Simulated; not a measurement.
# Electron scattering at the Σ3 (111) boundary in fcc Ir with Bi (substitutional), part 2 of 2

Aim: the relaxed structure and the specific resistance of the Σ3 (111) boundary in fcc Ir with Bi (substitutional).

unnamed code; plane-wave DFT, PBE, PAW files; relaxation of a bicrystal slab with its lowest layers held; PAW set soft_1 (the session's first sound run).

So far. Step 2 (Relaxing the bicrystal): The largest force component on a free atom ends at 0.0029 eV/Å, under the tolerance of 0.03, after 22 steps.

## (3) Transmission across the boundary

Bulk layers of each grain are laid under and over the relaxed boundary, and a lead is named in the middle of each, away from the free faces. The mesh across the current, 26×26, is finer than the density's, because channels open and close sharply across the zone. Energies from -0.1 to 0.1 eV in steps of 0.05 eV are too few for the program's thermal sum, so it prints no conductance; for a metal the transmission near the Fermi level serves, at a fraction of the cost.

This step: plane-wave DFT, PBE, PAW files; ballistic transport by layer matching (Landauer), zero bias; boundary relaxed in a short slab, bulk layers laid on; PAW set soft_1.

System of this step: Σ3 (111) boundary in fcc Ir with Bi (substitutional). The cell holds 38 atoms: 37 Ir and 1 Bi. Its edges and angles: a = 5.430 Å, b = 2.715 Å, c = 49.519 Å, α = 90.0°, β = 90.0°, γ = 120.0°. It derives from Ir. Regions: lower grain, 16 atoms (16 Ir); boundary, 8 atoms (7 Ir and 1 Bi); upper grain, 14 atoms (14 Ir). Vacuum lies along c.

Contents of input.yaml:

```yaml
crystal:
  lattice:
    - [5.4297315514, 0.0, 0.0]
    - [-1.3574328878, 2.3511427296, 0.0]
    - [0.0, 0.0, 49.5189254624]
  atoms:
    - { symbol: Ir, position: [-1.6666666666, -6.6666666666, 0.0807771971] }
    - { symbol: Ir, position: [-1.1666666666, -6.6666666666, 0.0807771971] }
    - { symbol: Ir, position: [-1.4999999999, -6.0, 0.1255414685] }
    - { symbol: Ir, position: [-0.9999999999, -6.0, 0.1255414685] }
    - { symbol: Ir, position: [-1.3333333333, -5.3333333333, 0.17030574] }
    - { symbol: Ir, position: [-0.8333333333, -5.3333333333, 0.17030574] }
    - { symbol: Ir, position: [-1.1666666666, -4.6666666666, 0.2150700115] }
    - { symbol: Ir, position: [-0.6666666666, -4.6666666666, 0.2150700115] }
    - { symbol: Ir, position: [-0.9999999999, -4.0, 0.259834283] }
    - { symbol: Ir, position: [-0.4999999999, -4.0, 0.259834283] }
    - { symbol: Ir, position: [-0.8333333333, -3.3333333333, 0.3045985545] }
    - { symbol: Ir, position: [-0.3333333333, -3.3333333333, 0.3045985545] }
    - { symbol: Ir, position: [-0.6666666666, -2.6666666666, 0.349362826] }
    - { symbol: Ir, position: [-0.1666666666, -2.6666666666, 0.349362826] }
    - { symbol: Ir, position: [-0.5, -2.0, 0.3941270975] }
    - { symbol: Ir, position: [0.0, -2.0, 0.3941270975] }
    - { symbol: Ir, position: [0.6666666667, 0.6666666667, 0.438891369] }
    - { symbol: Ir, position: [0.1666666667, 0.6666666667, 0.438891369] }
    - { symbol: Ir, position: [0.8334073166, 0.3334073166, 0.4831758878] }
    - { symbol: Ir, position: [0.3322797737, 0.3322797737, 0.4842335112] }
    - { symbol: Bi, position: [0.0175880466, 0.0175880466, 0.5529787502] }
    - { symbol: Ir, position: [0.5240078262, 0.0240078262, 0.5272491247] }
    - { symbol: Ir, position: [1.1349205879, 0.6349205879, 0.6059086438] }
    - { symbol: Ir, position: [0.6327483688, 0.6327483688, 0.6058371612] }
    - { symbol: Ir, position: [-0.0328321883, -1.0328321883, 0.650637174] }
    - { symbol: Ir, position: [0.4671678117, -1.0328321883, 0.650637174] }
    - { symbol: Ir, position: [-0.199498855, -1.699498855, 0.6954014455] }
    - { symbol: Ir, position: [0.300501145, -1.699498855, 0.6954014455] }
    - { symbol: Ir, position: [-0.3661655216, -2.3661655217, 0.740165717] }
    - { symbol: Ir, position: [0.1338344784, -2.3661655217, 0.740165717] }
    - { symbol: Ir, position: [-0.5328321883, -3.0328321883, 0.7849299885] }
    - { symbol: Ir, position: [-0.0328321883, -3.0328321883, 0.7849299885] }
    - { symbol: Ir, position: [-0.699498855, -3.699498855, 0.82969426] }
    - { symbol: Ir, position: [-0.199498855, -3.699498855, 0.82969426] }
    - { symbol: Ir, position: [-0.8661655216, -4.3661655217, 0.8744585315] }
    - { symbol: Ir, position: [-0.3661655216, -4.3661655217, 0.8744585315] }
    - { symbol: Ir, position: [-1.0328321883, -5.0328321883, 0.9192228029] }
    - { symbol: Ir, position: [-0.5328321883, -5.0328321883, 0.9192228029] }
kpoints:
  mp_grid: { grid: [11, 11, 1] }
hamiltonian:
  xc: pbe
  pseudopotentials: { kind: paw, paw: { folder: soft_1 } }
scf:
  occupations: { method: fermi_dirac, width: 0.1 }
output:
  transmission:
    leads: [[10, 12], [28, 30]]
    kmesh: [26, 26]
    e_range: [-0.1, 0.1]
    de: 0.05
  write_potential: true
  write_density: true
  volumetric_format: npy
  elf: true
```

The run is started by

```sh
dft run input.yaml --threads 4 --pin off --max-ram 15360MiB --backend cpu --events-out ev --progress --plain --runs-dir out
```

Numbers of over 12 decimals in the logs are rounded to 6 here.

Output:

```text
[...]
Crystal: 38 atoms, lattice volume = 632.162 Å³
Basis set: ecut = 420 eV, 12375 PW (Γ)
Bands: 387, of which v1, the nominal top of the filled ones, is band 322 counted from 1 (321 counted from 0)
Symmetry: 2 space group operations
[...]
k-points: 36 of 121 (time reversal used)
[...]
SCF iter  11: F=-454055.710258 eV  HF=-454055.710258 eV  |F-HF|=4.81e-8  |Δ(HF+E_count)|=   3.37e-8  Δρ=1.92e-6  dr2=7.22e-8  ethr=1.55e-11  ⟨swp⟩=12.4  Hψ=44006  notcnv=0
SCF 1 converged in 11 iterations: F = -454055.710258 eV  dr2 = 7.22e-8
[...]
transmission: 963 of 9604 steps passed
transmission: 1923 of 9604 steps passed
[...]
transmission: 9604 of 9604 steps passed
WARN: The output density's exchange-correlation potential varies sharply where the density is thin. Do not read a vacuum level from v_tot or v_xc, or from such a field of the output density. On a cell that repeats whose density bears no net charge and no dipole along the vacuum's axis use v_es (v_loc + v_h of the components); under efield.dipole_correction with no amplitude use v_es + v_field, which holds any externa [...]
SCF converged after 11 iterations
Free energy (F): -454055.710258 eV
[...]
Internal energy: -454054.407552 eV  (E = F + TS)
E sigma→0 (E₀):  -454055.058905 eV
Entropy (-TS):   -1.302706 eV (-34.282 meV/atom)
Fermi energy:    21.187283 eV
[...]
--- Band table (eV; the first three rows and the last of 36) ---
  k-point 0: bands = [... 318 lower, 21.0693, 21.0911, 21.2106, 21.2330, 21.3200, 21.3298, 21.3764, 21.4221, ... 61 higher]
  k-point 1: bands = [... 318 lower, 20.8124, 20.8628, 20.9669, 21.1060, 21.1904, 21.2560, 21.2900, 21.3425, ... 61 higher]
  k-point 2: bands = [... 318 lower, 20.4835, 20.4901, 20.5013, 20.5685, 20.5876, 20.6553, 20.7568, 20.7931, ... 61 higher]
  k-point 35: bands = [... 318 lower, 21.7240, 21.8379, 21.8991, 22.0175, 22.0260, 22.0426, 22.0489, 22.0638, ... 61 higher]
--- Transmission ---
  basis      : 111 plane waves across, 49 finite elements along
  points     : 196, standing for a mesh of 26 x 26
  energies   : 5 from -0.100000 to 0.100000 eV about the Fermi level, 0.050000 eV apart; the leads are filled to 0.000000 eV, and channels, transmission and decay are at 0.000000 eV
  crystal 0  : Ir2, at the sites [10, 12], period 2.2167 Å, over 19.95 Å; its Hamiltonian steps by up to 8.6 meV
    offset         : up to 0.0000 Å between an atom of the period and one for which it stands
    channels       : 3.174556e0 a spin
    conductance    : none, the energies end too early or step too widely for 300 K: set another output.transmission.e_range or a lower de, or, where they end at an eighth of basis.ecutwfc, a higher one
[...]
channels       : 3.139053e0 a spin
[...]
junction   : crystal 0 to crystal 1, 13.28 to 36.24 Å
    transmission   : 9.002463e-1 a spin
[...]
```

Elapsed: 23 min, on 4 threads of Arm Neoverse V1, shared host; peak memory 11 GiB.

This step gave:

* free energy: -454055.7103 eV
* energy at zero smearing: -454055.0589 eV
* Fermi energy: 21.19 eV
* cell area: 12.77 Å²
* transmission per spin nearest the Fermi level: 0.9002
* open channels per spin nearest the Fermi level: 3.175
* open channels per spin, upper lead: 3.139
* step of the lead's potential: 8.6 meV
* step of the upper lead's potential: 25.9 meV

Per spin. Table of transmission, zone mean by energy, zero at the Fermi level:

| energy (eV) | transmission, zone mean |
| --- | --- |
| -0.1000 | 0.862 |
| -0.0500 | 0.884 |
| 0.0000 | 0.900 |
| 0.0500 | 0.904 |
| 0.1000 | 0.901 |

Per spin. Open channels, zone mean against energy, zero at the Fermi level:

| energy (eV) | lead | upper lead |
| --- | --- | --- |
| -0.1000 | 3.03 | 3.01 |
| -0.0500 | 3.12 | 3.11 |
| 0.0000 | 3.17 | 3.14 |
| 0.0500 | 3.18 | 3.18 |
| 0.1000 | 3.21 | 3.21 |

Transmission over k1 and k2. At 0.0000 eV from the Fermi level.

Ten even steps from '_' (0.05) to '@' (1.84):
```
::::::::----++++----==....______....==----++++----::
==------==++**##==++--++--::......::--++--++==##**++
++==========++--++##**++--::--======--::--++**##++--
--::::..__..::::--==++++++++++**********++++++++++==
====--::......::--====++++++**++****++****++**++++++
**++++==----------==++++****####%%--##%%##--%%####**
******++++++++--++++++++******####%%**==##==**%%####
********++++****__****++++********######==__==######
******++++++**++--::--++**++++++**********==__==****
**++====********::::--::::********====++**----++----
==--++++++++++++::==------==::++++++++++++--==++++++
============--==++==----------==++==--==============
--------====--::..==----::__::----==..::--====------
================--==++==----------==++==--==========
==++++++==--++++++++++++::==------==::++++++++++++--
**----++----**++====********::::--::::********====++
******==__==**********++++++**++--::--++**++++++****
**######==__==######********++++****__****++++******
**####%%**==##==**%%####******++++++++--++++++++****
****####%%--##%%##--%%####****++++==----------==++++
==++++++**++****++****++**++++++====--::......::--==
--==++++++++++**********++++++++++==--::::..__..::::
++--++##**++--::--======--::--++**##++--++==========
==++**##==++--++--::......::--++--++==##**++==------
::::----++++----==....______....==----++++----::::::
....::::----**@@**::..__________..::**@@**----::::..
```
Columns: k1 (b1) from -0.5 to 0.462; rows upwards: k2 (b2) from -0.5 to 0.462.

Open channels over k1 and k2. At 0.0000 eV from the Fermi level.

Values, 12 rows by 16 columns, each cell a mean:
```
2.05 2.00 2.00 2.02 2.44 2.57 2.72 3.36 3.61 3.85 3.60 2.41 2.77 2.65 2.14 2.12
2.39 2.22 2.37 2.65 2.78 2.72 3.03 3.38 3.03 3.36 3.16 3.49 3.88 3.38 3.19 2.78
3.00 3.00 3.00 3.33 3.28 3.00 3.00 3.00 3.00 3.00 2.92 3.41 3.63 2.75 3.00 3.00
3.00 3.00 3.00 3.00 3.11 2.75 3.00 3.00 3.00 3.00 3.00 3.09 4.15 2.82 3.17 3.43
3.98 3.22 3.81 3.85 3.54 3.00 3.09 3.15 3.46 3.52 3.60 3.69 4.18 3.32 3.89 3.78
3.97 3.95 4.04 4.57 3.59 3.43 3.94 3.95 3.92 3.86 3.54 3.70 4.54 3.96 4.00 4.00
4.02 3.98 4.00 3.55 4.44 3.71 3.53 3.54 3.51 3.75 3.46 3.06 3.75 4.25 4.11 3.51
3.65 3.97 3.22 3.48 4.09 3.00 3.33 3.38 3.24 3.00 3.00 3.02 3.38 3.38 3.06 3.24
3.00 3.00 3.17 3.21 3.66 2.89 2.96 3.00 3.00 3.00 3.00 2.95 3.28 3.00 3.00 3.00
2.69 2.74 3.00 2.95 3.96 3.66 3.41 3.43 3.00 2.95 2.69 2.69 2.89 3.11 2.88 2.69
2.64 2.66 3.08 3.48 3.12 2.69 3.05 3.14 3.18 3.20 3.31 2.67 2.58 2.08 2.09 2.00
2.00 2.00 2.00 2.78 3.02 2.50 3.85 4.00 3.92 3.73 2.50 2.72 2.99 2.00 2.00 2.00
```
Columns: k1 (b1) from -0.5 to 0.462; rows upwards: k2 (b2) from -0.5 to 0.462.

ELF in the ca plane at fractional y = 0.000, with atoms of Ir and Bi within 0.2 Å of it. It is the smooth field of the valence electrons, not physical close to the nuclei.

Ten even steps from '0' (0.08) to '9' (0.58), each cell a mean:
```
59998444443123454310265113543344443797963444
47886443443333443310246556533444344699854434
44443445654445664322345555323344433355444466
44444436764455675444444432123356533345443588
45664444553444554446874321013345433345444467
59997444343223333469998431013444344599854434
59788444442113444379789631013454443798963444
59998444443123444459998420013454443797963444
47886443443333443446884220013444344699854434
44444435664444664444443331123445433355444466
44444336764444675332334554333356533345443588
44664444554434554321246666543345433345444467
59998443333223444310265213544444344599854434
59788444442113455310364011543344443798963444
```
Columns run along c (16.0 Å, from fractional 0.38 to 0.70 of the cell), rows up along a (5.4 Å). Atoms in or near the plane, at fractional coordinates: Ir at (0.39, 0.50), Ir at (0.39, 0.00), Bi at (0.55, 0.02), Ir at (0.53, 0.52), Ir at (0.65, 0.97), Ir at (0.65, 0.47).

Valence density in the ca plane at fractional y = 0.000, with atoms of Ir and Bi within 0.2 Å of it. It is the smooth field of the valence electrons, not physical close to the nuclei.

Ten even steps from '0' (0.1 e/Å³) to '9' (9.5 e/Å³), each cell a mean:
```
15883000000000000000002563100000000389720000
01331000000000000000000121000000000145310000
00000000110000110000000000000000000001000011
00000001110001110000000000000011000000000023
00110000100000100001220000000001000000000012
03652000000000000014762000000000000134200000
16994000000000000017994000000000000279620000
15883000000000000014762000000000000389720000
01331000000000000001220000000000000145310000
00000000110000110000000000000000000001000011
00000001110000110000000000000011000000000023
00110000100000110000000111000001000000000012
03652000000000000000002453100000000134200000
16994000000000000000003785100000000279620000
```
Columns run along c (16.0 Å, from fractional 0.38 to 0.70 of the cell), rows up along a (5.4 Å). Atoms in or near the plane, at fractional coordinates: Ir at (0.39, 0.50), Ir at (0.39, 0.00), Bi at (0.55, 0.02), Ir at (0.53, 0.52), Ir at (0.65, 0.97), Ir at (0.65, 0.47).

Electrostatic potential energy in the ca plane at fractional y = 0.000, with atoms of Ir and Bi within 0.2 Å of it. With pseudopotentials it is smooth inside the atoms' cores, unlike the true potential.

Ten even steps from '0' (-51 eV) to '9' (24 eV), each cell a mean:
```
61002799999999999999974223589999998300048999
85336898889998889999986445899998998621379988
98889997567997568999999888999987899876799865
99999987557987557999999999999876799999999743
97668998778998778986457999999877899987899864
73114899899999899962004899999998999632479987
51002799999999999950002799999999998400058999
61003799999999999962004899999999998300048999
85336898889998888986457999999998998621379988
98889997568997567999999999999987899876799865
99999987557987557999999888999866789999999743
97668998778998778999987546899877899987899864
73114899899999999999974223689998999632479987
51002799999999999999963112589999998400058999
```
Columns run along c (16.0 Å, from fractional 0.38 to 0.70 of the cell; values clipped at the 3rd and 97th percentile), rows up along a (5.4 Å). Atoms in or near the plane, at fractional coordinates: Ir at (0.39, 0.50), Ir at (0.39, 0.00), Bi at (0.55, 0.02), Ir at (0.53, 0.52), Ir at (0.65, 0.97), Ir at (0.65, 0.47).

Over the solved energies the transmission per spin lies between 0.862 and 0.904, out of 3.14 channels of the lead on average (up to 3.21). The log calls the step of a lead's potential too much.

## (4) Specific resistance

This step: plane-wave DFT, PBE, PAW files; ballistic transport by layer matching (Landauer), zero bias; specific resistance of the boundary; PAW set soft_1.

This step gave:

| Item | Value |
| --- | --- |
| area resistance | 1.326 fΩ m² |
| T over the leads' mean channel count | 0.2838 |

Averaged over the energies near the Fermi level, 28.4 % of the channels pass, which makes 1.33 fΩ m².

By hand, with T and the leads' channels N averaged over the energies near the Fermi level: RA = A (h/2e²)(1/T − ½[1/N₁ + 1/N₂]) = 12.77×10⁻²⁰ m² × 12 906 Ω × (1/0.8902 − ½[1/3.141 + 1/3.131]) = 1.33 fΩ m².

## (5) What came out

| Quantity | Value |
| --- | --- |
| specific resistance of the boundary | 1.33 fΩ m² |
| share of channels that pass | 0.284 |

What this shows: The boundary has a specific resistance of 1.3 fΩ m². The boundary reflects 72 % of the channels; 1.3 fΩ m² is 13×10⁻¹² Ω·cm². One Bi in 12.8 Å² of boundary is a high coverage. In the relaxation the upper grain slid sideways by about 1.4 Å, so the result belongs to the position that it found, not to the starting one. One starting structure was relaxed; another shift or atom count at the boundary may lie lower. Spin-orbit coupling is left out, which matters for Bi and Ir. A lead's potential steps by up to 26 meV from period to period, which the log calls too much, so longer leads could move the result.

[Logs are printed without paths, hosts, clocks, repeated set-up lines and the standing remarks that a program may print on its own settings, such as how far it seeks lower states.]

[Hosts, paths, dates, database ids (printed as entryN), source tags and the programs' standing remarks are cut or masked in the printed files.]
